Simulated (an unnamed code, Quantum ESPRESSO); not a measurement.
# Mo(100), 5 layers, one monolayer of Br on hollow sites: vacuum level and surface dipole, part 2 of 7

Wanted: work functions and the surface dipole of Mo(100), 5 layers, one monolayer of Br on hollow sites at several levels, with their cost.

Quantum ESPRESSO 7.5; plane-wave DFT, PBE, GBRV ultrasoft pseudopotentials; geometry and cross-check by the unnamed code with PAW datasets.

So far. Step 2 (Relaxation with the unnamed code): The relaxation lowers the energy by 22 meV an atom. Held were the atoms numbered 1, 2 and 3; the forces quoted are those on the free ones.

## Step 3: SCF with pw.x

The two faces differ, so the slab has a dipole. tefield with eamp = 0 and dipfield cancel the false field of the periodic images; the ramp (emaxpos, eopreg) must lie in the vacuum. pw.x drops all symmetry for this, which costs k-points.

Level of this step: plane-wave DFT, PBE, GBRV ultrasoft pseudopotentials (Quantum ESPRESSO 7.5).

scf.in

```
&control
  prefix = 'scf'
  outdir = './out'
  pseudo_dir = './pseudo'
  calculation = 'scf'
  tprnfor = .true.
  tefield = .true.
  dipfield = .true.
/
&system
  ibrav = 0
  nat = 6
  ntyp = 2
  ecutwfc = 40
  ecutrho = 200
  occupations = 'smearing'
  smearing = 'mv'
  degauss = 0.02
  edir = 3
  emaxpos = 0.97
  eopreg = 0.04
  eamp = 0.0
/
&electrons
  conv_thr = 1e-07
  mixing_beta = 0.4
  electron_maxstep = 120
  mixing_mode = 'local-TF'
/
ATOMIC_SPECIES
  Mo  95.9500  mo_pbe_v1.uspp.F.UPF
  Br  79.9040  br_pbe_v1.4.uspp.F.UPF
CELL_PARAMETERS angstrom
  3.15000000000000 0.00000000000000 0.00000000000000
  0.00000000000000 3.15000000000000 0.00000000000000
  0.00000000000000 0.00000000000000 25.30000000000000
ATOMIC_POSITIONS crystal
  Mo  0.000000000000 0.000000000000 0.328063241100
  Mo  0.500000000000 0.500000000000 0.390316205500
  Mo  0.000000000000 0.000000000000 0.452569170000
  Mo  0.500000000000 0.500000000000 0.513198007961
  Mo  0.000000000000 -0.000000000000 0.577180232633
  Br  0.500000000000 0.500000000000 0.648615834091
K_POINTS automatic
  8 8 1 0 0 0
```

Launch:

```sh
OMP_NUM_THREADS=1 mpirun -n 4 pw.x -nk 4 -in scf.in > scf.out
```

The log of the run:

```text
Program PWSCF v.7.5 starts
[citation notice left out]

     Parallel version (MPI & OpenMP), running on       4 processor cores
     Number of MPI processes:                 4
     Threads/MPI process:                     1

     MPI processes distributed on     1 nodes
[...]
Current dimensions of program PWSCF are:
     Max number of different atomic species (ntypx) = 10
     Max number of k-points (npk) =  40000
     Max angular momentum in pseudopotentials (lmaxx) =  4
     Presently no symmetry can be used with electric field

     K-points division:     npool     =       4
     Subspace diagonalization in iterative solution of the eigenvalue problem:
     a serial algorithm will be used

     G-vector sticks info
     --------------------
     sticks:   dense  smooth     PW     G-vecs:    dense   smooth      PW
     Sum         561     437    137                80871    57637   10099

     Using Slab Decomposition

     bravais-lattice index     =            0
     lattice parameter (alat)  =       5.9526  a.u.
     unit-cell volume          =    1694.0968 (a.u.)^3
     number of atoms/cell      =            6
     number of atomic types    =            2
     number of electrons       =        77.00
     number of Kohn-Sham states=           47
     kinetic-energy cutoff     =      40.0000  Ry
     charge density cutoff     =     200.0000  Ry
     scf convergence threshold =      1.0E-07
     mixing beta               =       0.4000
     number of iterations used =            8  local-TF  mixing
     Exchange-correlation=  SLA  PW   PBX  PBC
                           (   1   4   3   4   0   0   0)

     celldm(1)=   5.952637  celldm(2)=   0.000000  celldm(3)=   0.000000
     celldm(4)=   0.000000  celldm(5)=   0.000000  celldm(6)=   0.000000

     crystal axes: (cart. coord. in units of alat)
               a(1) = (   1.000000   0.000000   0.000000 )
               a(2) = (   0.000000   1.000000   0.000000 )
               a(3) = (   0.000000   0.000000   8.031746 )

     reciprocal axes: (cart. coord. in units 2 pi/alat)
               b(1) = (  1.000000  0.000000  0.000000 )
               b(2) = (  0.000000  1.000000  0.000000 )
               b(3) = (  0.000000  0.000000  0.124506 )

     PseudoPot. # 1 for Mo read from file:
     ./pseudo/mo_pbe_v1.uspp.F.UPF
     Pseudo is Ultrasoft + core correction, Zval = 14.0
     Generated by new atomic code, or converted to UPF format
     Using radial grid of  889 points,  6 beta functions with:
                l(1) =   0
                l(2) =   0
                l(3) =   1
                l(4) =   1
                l(5) =   2
                l(6) =   2
     Q(r) pseudized with  6 coefficients,  rinner =    1.000   1.000   1.000
                                                       1.000   1.000

     PseudoPot. # 2 for Br read from file:
     ./pseudo/br_pbe_v1.4.uspp.F.UPF
     Pseudo is Ultrasoft + core correction, Zval =  7.0
     Generated by new atomic code, or converted to UPF format
     Using radial grid of  879 points,  6 beta functions with:
                l(1) =   0
                l(2) =   0
                l(3) =   1
                l(4) =   1
                l(5) =   2
                l(6) =   2
     Q(r) pseudized with  8 coefficients,  rinner =    1.100   1.100   1.100
                                                       1.100   1.100

     atomic species   valence    mass     pseudopotential
     Mo               14.00    95.95000     Mo( 1.00)
     Br                7.00    79.90400     Br( 1.00)

     No symmetry found

   Cartesian axes

     site n.     atom                  positions (alat units)
         1        Mo     tau(   1) = (   0.0000000   0.0000000   2.6349206  )
         2        Mo     tau(   2) = (   0.5000000   0.5000000   3.1349206  )
         3        Mo     tau(   3) = (   0.0000000   0.0000000   3.6349206  )
         4        Mo     tau(   4) = (   0.5000000   0.5000000   4.1218761  )
         5        Mo     tau(   5) = (   0.0000000   0.0000000   4.6357650  )
         6        Br     tau(   6) = (   0.5000000   0.5000000   5.2095177  )

     number of k points=    34  Marzari-Vanderbilt smearing, width (Ry)=  0.0200
                       cart. coord. in units 2pi/alat
        k(    1) = (   0.0000000   0.0000000   0.0000000), wk =   0.0312500
        k(    2) = (   0.0000000   0.1250000   0.0000000), wk =   0.0625000
        k(    3) = (   0.0000000   0.2500000   0.0000000), wk =   0.0625000
        k(    4) = (   0.0000000   0.3750000   0.0000000), wk =   0.0625000
        k(    5) = (   0.0000000  -0.5000000   0.0000000), wk =   0.0312500
        k(    6) = (   0.1250000   0.0000000   0.0000000), wk =   0.0625000
        k(    7) = (   0.1250000   0.1250000   0.0000000), wk =   0.0625000
        k(    8) = (   0.1250000   0.2500000   0.0000000), wk =   0.0625000
        k(    9) = (   0.1250000   0.3750000   0.0000000), wk =   0.0625000
        k(   10) = (   0.1250000  -0.5000000   0.0000000), wk =   0.0625000
[...]
k(   34) = (  -0.5000000  -0.5000000   0.0000000), wk =   0.0312500

     Dense  grid:    80871 G-vectors     FFT dimensions: (  27,  27, 216)

     Smooth grid:    57637 G-vectors     FFT dimensions: (  24,  24, 200)

     Initial potential from superposition of free atoms

     starting charge      76.9947, renormalised to      77.0000

     negative rho (up, down):  5.218E-03 0.000E+00

     Adding external electric field

     Computed dipole along edir(3) :
        Dipole               -0.0044 Ry au,         -0.0111 Debye
        Dipole field         -0.0000 Ry au,

        Potential amp.        0.0030 Ry
        Total length         45.8977 bohr

     Starting wfcs are   69 randomized atomic wfcs

     Self-consistent Calculation

     iteration #  1     ecut=    40.00 Ry     beta= 0.40
     Davidson diagonalization with overlap
     ethr =  1.00E-02,  avg # of iterations =  2.0

     negative rho (up, down):  2.318E-03 0.000E+00

     Adding external electric field

     Computed dipole along edir(3) :
        Dipole               -0.0114 Ry au,         -0.0289 Debye
        Dipole field         -0.0001 Ry au,

        Potential amp.        0.0077 Ry
        Total length         45.8977 bohr

[...]
Dipole               -0.0733 Ry au,         -0.1862 Debye
[...]
total energy              =    -743.34717032 Ry
     estimated scf accuracy    <       0.00031441 Ry

     iteration # 19     ecut=    40.00 Ry     beta= 0.40
[...]
negative rho (up, down):  5.034E-03 0.000E+00

[...]
Dipole               -0.0767 Ry au,         -0.1949 Debye
[...]
total energy              =    -743.34717278 Ry
     estimated scf accuracy    <       0.00001883 Ry

     iteration # 20     ecut=    40.00 Ry     beta= 0.40
[...]
negative rho (up, down):  5.156E-03 0.000E+00

[...]
Dipole               -0.0777 Ry au,         -0.1976 Debye
[...]
total energy              =    -743.34717302 Ry
     estimated scf accuracy    <       0.00001140 Ry

     iteration # 21     ecut=    40.00 Ry     beta= 0.40
[...]
negative rho (up, down):  5.256E-03 0.000E+00

[...]
Dipole               -0.0765 Ry au,         -0.1944 Debye
[...]
total energy              =    -743.34717292 Ry
     estimated scf accuracy    <       0.00000376 Ry

     iteration # 22     ecut=    40.00 Ry     beta= 0.40
[...]
negative rho (up, down):  5.255E-03 0.000E+00

[...]
Dipole               -0.0768 Ry au,         -0.1952 Debye
[...]
total energy              =    -743.34717325 Ry
     estimated scf accuracy    <       0.00000259 Ry

     iteration # 23     ecut=    40.00 Ry     beta= 0.40
[...]
negative rho (up, down):  5.188E-03 0.000E+00

[...]
Dipole               -0.0783 Ry au,         -0.1989 Debye
[...]
total energy              =    -743.34717321 Ry
     estimated scf accuracy    <       0.00000071 Ry

     iteration # 24     ecut=    40.00 Ry     beta= 0.40
[...]
negative rho (up, down):  5.186E-03 0.000E+00

[...]
Dipole               -0.0780 Ry au,         -0.1984 Debye
[...]
total energy              =    -743.34717323 Ry
     estimated scf accuracy    <       0.00000098 Ry

     iteration # 25     ecut=    40.00 Ry     beta= 0.40
[...]
negative rho (up, down):  5.184E-03 0.000E+00

[...]
Dipole               -0.0782 Ry au,         -0.1987 Debye
[...]
End of self-consistent calculation

          k = 0.0000 0.0000 0.0000 (  7181 PWs)   bands (ev):

   -56.4374 -56.3413 -56.1694 -55.9603 -55.9331 -30.6573 -30.6040 -30.6040
   -30.5711 -30.4005 -30.3491 -30.3491 -30.1484 -30.1484 -30.0261 -29.8032
   -29.8032 -29.7625 -29.6892 -29.6892 -11.9598  -1.8995  -1.0986  -0.2144
     0.0153   0.3315   0.9780   1.2922   2.3699   2.3966   2.3966   2.9630
     3.5830   3.5830   3.7951   4.0473   4.0473   4.2014   4.7192   4.8408
     4.9380   4.9380   5.8783   5.9430   6.3755   6.3755   6.5702

          k = 0.0000 0.1250 0.0000 (  7196 PWs)   bands (ev):

   -56.4228 -56.3357 -56.1638 -55.9634 -55.9414 -30.7160 -30.6944 -30.5720
   -30.5307 -30.4518 -30.3336 -30.3009 -30.2389 -30.1425 -29.9393 -29.8665
   -29.8161 -29.7344 -29.7159 -29.7036 -11.8518  -1.6139  -0.8967  -0.0013
     0.2000   0.4066   1.0618   1.3063   1.7502   2.4161   2.4281   2.9750
     3.2396   3.3178   3.4418   4.1448   4.1823   4.3100   4.3683   4.7817
     5.3701   5.3780   5.6179   5.9105   6.2057   6.5979   6.7906

          k = 0.0000 0.2500 0.0000 (  7180 PWs)   bands (ev):

   -56.3847 -56.3223 -56.1500 -55.9726 -55.9632 -30.8433 -30.8232 -30.5399
   -30.5294 -30.4834 -30.3251 -30.2945 -30.2665 -30.1262 -29.9018 -29.8949
   -29.8557 -29.7873 -29.7533 -29.6935 -11.5714  -0.9473  -0.4110  -0.2259
     0.3326   0.4272   1.0532   1.1650   2.0118   2.3555   2.5406   2.6363
     2.8942   3.5255   3.6455   3.9080   3.9625   4.0541   4.5830   5.1219
     5.4789   5.7188   5.7259   5.7413   6.0129   6.4570   6.8821

          k = 0.0000 0.3750 0.0000 (  7202 PWs)   bands (ev):

   -56.3401 -56.3089 -56.1362 -55.9874 -55.9856 -30.9427 -30.9399 -30.6337
   -30.5763 -30.3638 -30.3477 -30.2816 -30.2531 -30.1061 -29.9373 -29.9260
   -29.8651 -29.8559 -29.7317 -29.7126 -11.2561  -1.5376  -0.0940   0.0047
     0.1056   0.6605   1.4641   1.8517   1.9651   2.0171   2.0840   2.7229
     3.4066   3.4489   3.6254   4.0016   4.1510   4.4312   4.8961   5.1291
     5.3430   5.7738   5.8431   6.0737   6.2037   6.7893   7.0785

          k = 0.0000-0.5000 0.0000 (  7168 PWs)   bands (ev):

   -56.3186 -56.3033 -56.1314 -55.9955 -55.9950 -30.9837 -30.9819 -30.6539
   -30.6242 -30.3732 -30.2892 -30.2714 -30.2342 -30.1047 -29.9733 -29.9415
   -29.8989 -29.8316 -29.7506 -29.7067 -11.1123  -1.9904  -0.0807   0.0067
     0.2902   0.9121   1.5752   1.8559   1.9181   1.9987   2.6106   2.7249
     2.7644   3.1895   3.9528   4.1168   4.2156   4.5306   5.0384   5.3598
     5.6338   5.6780   6.0869   6.1376   6.6192   7.1165   7.4067

          k = 0.1250 0.0000 0.0000 (  7196 PWs)   bands (ev):

   -56.4228 -56.3357 -56.1638 -55.9634 -55.9414 -30.7160 -30.6944 -30.5720
   -30.5307 -30.4518 -30.3336 -30.3009 -30.2389 -30.1425 -29.9393 -29.8665
   -29.8161 -29.7344 -29.7159 -29.7036 -11.8518  -1.6139  -0.8967  -0.0013
     0.2000   0.4066   1.0618   1.3063   1.7502   2.4161   2.4281   2.9750
     3.2396   3.3178   3.4418   4.1448   4.1823   4.3100   4.3683   4.7817
     5.3701   5.3780   5.6179   5.9105   6.2057   6.5979   6.7906

[...]
the Fermi energy is     4.7585 ev

!    total energy              =    -743.34717325 Ry
     estimated scf accuracy    <          2.3E-09 Ry
     smearing contrib. (-TS)   =       0.00173798 Ry
     internal energy E=F+TS    =    -743.34891123 Ry

     The total energy is F=E-TS. E is the sum of the following terms:
     one-electron contribution =   -7113.31654330 Ry
     hartree contribution      =    3561.43690380 Ry
     xc contribution           =    -122.68280010 Ry
     ewald contribution        =    2931.21348305 Ry
     electric field correction =       0.00004532 Ry

     convergence has been achieved in  25 iterations

     negative rho (up, down):  5.184E-03 0.000E+00

     Forces acting on atoms (cartesian axes, Ry/au):

     atom    1 type  1   force =    -0.00000002   -0.00000009    0.05712118
     atom    2 type  1   force =     0.00000001    0.00000004   -0.05696116
     atom    3 type  1   force =     0.00000009    0.00000013    0.00186212
     atom    4 type  1   force =     0.00000006    0.00000004   -0.00058988
     atom    5 type  1   force =    -0.00000017   -0.00000020   -0.00273600
     atom    6 type  2   force =     0.00000003    0.00000008    0.00130373

     Total force =     0.080749     Total SCF correction =     0.000215

[...]
=------------------------------------------------------------------------------=
   JOB DONE.
=------------------------------------------------------------------------------=
[key lines of the parts left out:]
Dipole field         -0.0006 Ry au,
```

Read from the output:

```
free energy             : -10113.7535 eV
Fermi energy            : 4.758 eV
dipole along the normal : -0.04137 e·Å
```

The run needed 25 iterations to bring the estimated error under 1e-07 Ry; the largest force on any atom, held or free, is 1.47 eV/Å.

## Step 4: Electrostatic potential

The vacuum level is read from the electrostatic potential (plot_num = 11), averaged over planes.

pot.in

```
&inputpp
  prefix = 'scf'
  outdir = './out'
  filplot = 'pot.dat'
  plot_num = 11
/
```

Launch:

```sh
OMP_NUM_THREADS=1 mpirun -n 4 pp.x -in pot.in > pot.out
```

The log of the run:

```text
[banner, memory and clock lines left out]
Program POST-PROC v.7.5 starts

          URL

     ./out/scf.save/

     IMPORTANT: XC functional enforced from input :
     Exchange-correlation= PBE
                           (   1   4   3   4   0   0   0)
     Any further DFT definition will be discarded
     Please, verify this is what you really want

     negative rho (up, down):  5.184E-03 0.000E+00

     Adding external electric field

     Computed dipole along edir(3) :
        Dipole               -0.0782 Ry au,         -0.1987 Debye
        Dipole field         -0.0006 Ry au,

        Potential amp.        0.0532 Ry
        Total length         45.8977 bohr

     Calling punch_plot, plot_num =  11

     Adding external electric field

     Computed dipole along edir(3) :
        Dipole               -0.0782 Ry au,         -0.1987 Debye
        Dipole field         -0.0006 Ry au,

        Potential amp.        0.0532 Ry
        Total length         45.8977 bohr

     Writing data to file  pot.dat
     Message from routine chdens:
     namelist plot not found or invalid, exiting
```

Read from the output:

| Quantity | Value |
| --- | --- |
| work function of the upper face | 4.742 eV |
| slope of the potential above | 9.87e-6 eV/Å |
| upper vacuum line continued to the top atoms, over the Fermi level | 4.742 eV |
| slope of the potential below | -8.13e-4 eV/Å |
| lower vacuum line continued to the bottom atoms, over the Fermi level | 3.982 eV |

The potential energy, planar mean oscillates, so the rows of the table below give means over windows of 1.58 Å about each position, cut where the curve ends. Its maxima inside the range that stand out by 2 % of the span (Å: eV): 9.1: -8.02, 10.7: -8.43, 12.2: -9.19, 13.8: -7.21, 15.6: -3.82, 16.4: 7.68. Its minima: 8.3: -23.5, 9.8: -23.8, 11.5: -24.1, 13.0: -23.8, 14.6: -23.8, 15.8: -5.03, 17.0: -2.73.

Electrostatic potential energy of an electron, with the sawtooth; zero at the Fermi level. The potential energy, planar mean by z; means over each step:

| z (Å) | potential energy, planar mean (eV) |
| --- | --- |
| 0.79 | 4.00 |
| 2.37 | 3.99 |
| 3.95 | 3.98 |
| 5.53 | 3.84 |
| 7.11 | -0.757 |
| 8.69 | -15.5 |
| 10.27 | -16.2 |
| 11.85 | -16.6 |
| 13.43 | -15.4 |
| 15.01 | -13.7 |
| 16.59 | 1.30 |
| 18.17 | 4.19 |
| 19.75 | 4.74 |
| 21.33 | 4.74 |
| 22.91 | 4.74 |
| 24.49 | 4.64 |

Electrostatic potential energy in the ca plane at fractional y = 0.500, with atoms of Mo and Br within 0.2 Å of it. With pseudopotentials it is smooth inside the atoms' cores, unlike the true potential.

Values in eV, 5 rows by 16 columns, each cell a mean:
```
  2   0  -6  -1   0  -6  -1   1  -1  -1   4   5   5   5   5   5
  3 -10 -70 -15  -6 -67 -22   1 -11 -12   2   5   5   5   5   5
  4 -20 -98 -27 -12 -93 -40   1  -8  -4   1   5   5   5   5   5
  3  -5 -42  -8  -3 -40 -12   1  -9 -12   3   5   5   5   5   5
  1   1  -1   0   0  -1   1   0   1   1   4   5   5   5   5   5
```
Columns run along c (16.0 Å, from fractional 0.30 to 0.93 of the cell; values clipped at the 3rd and 97th percentile), rows up along a (3.1 Å). Atoms in or near the plane, at fractional coordinates: Mo at (0.39, 0.50), Mo at (0.51, 0.50), Br at (0.65, 0.50).

The vacuum is flat to 0.8 meV/Å, so its level is well defined. Inside the slab the curve depends on the local part of the pseudopotentials; only the vacuum level has a meaning of its own.

## Step 5: Planar and running averages

average.x takes the planar mean and smooths it over a window of one repeat.

avg.in

```
1
pot.dat
1.0
643
3
2.9763186463
```

Launch:

```sh
OMP_NUM_THREADS=1 average.x < avg.in > avg.out
```

The log of the run:

```text
[banner, memory and clock lines left out]
Program AVERAGE v.7.5 starts

          URL

     Reading header from file  pot.dat
     Reading data from file  pot.dat
     Output written to file avg.dat

[...]
```

Numbers from this step:

| Property | Result |
| --- | --- |
| average.x's running mean inside the slab, on the run's own zero | -11.43 eV |
| mean potential by an exact Fourier window inside the slab, on the run's own zero | -11.43 eV |

The potential energy (planar mean) oscillates, so the rows of the table below give means over windows of 1.59 Å about each position, cut where the curve ends. Its maxima inside the range that stand out by 2 % of the span (Å: eV): 9.0: -7.96, 10.6: -8.52, 12.2: -9.13, 13.8: -7.18, 15.6: -3.82, 16.4: 7.70. Its minima: 8.3: -23.5, 9.9: -24.0, 11.4: -24.2, 13.0: -23.9, 14.6: -23.8, 15.8: -5.02, 17.0: -2.74.

Electrostatic potential energy of an electron, with the sawtooth; zero at the Fermi level; window 1.5750 Å. The potential energy by z; means over each step:

```csv
z (Å),planar mean (eV),running mean (eV)
0.80,4.00,4.04
2.39,3.99,3.99
3.98,3.98,3.98
5.57,3.83,3.75
7.16,-1.28,-2.76
8.75,-15.6,-15.3
10.34,-16.2,-16.1
11.93,-16.7,-16.5
13.52,-15.3,-15.5
15.11,-13.0,-11.0
16.70,1.75,1.34
18.29,4.35,3.95
19.88,4.74,4.73
21.47,4.74,4.74
23.06,4.74,4.74
24.65,4.60,4.56
```

Where the running mean is not flat inside, average.x's window, rounded to the grid, doesn't match the spacings there.

(Part 2 of 7 ends here.)

[Logs are printed without paths, hosts, clocks, repeated set-up lines and the standing remarks that a program may print on its own settings, such as how far it seeks lower states.]

[Hosts, paths, dates, database ids (printed as entryN), source tags and the programs' standing remarks are cut or masked in the printed files.]

[Maps of the electrostatic potential energy from the unnamed code leave out the sawtooth potential of an applied field or a dipole correction, so their vacuum need not be flat; planar profiles and work functions include it.]
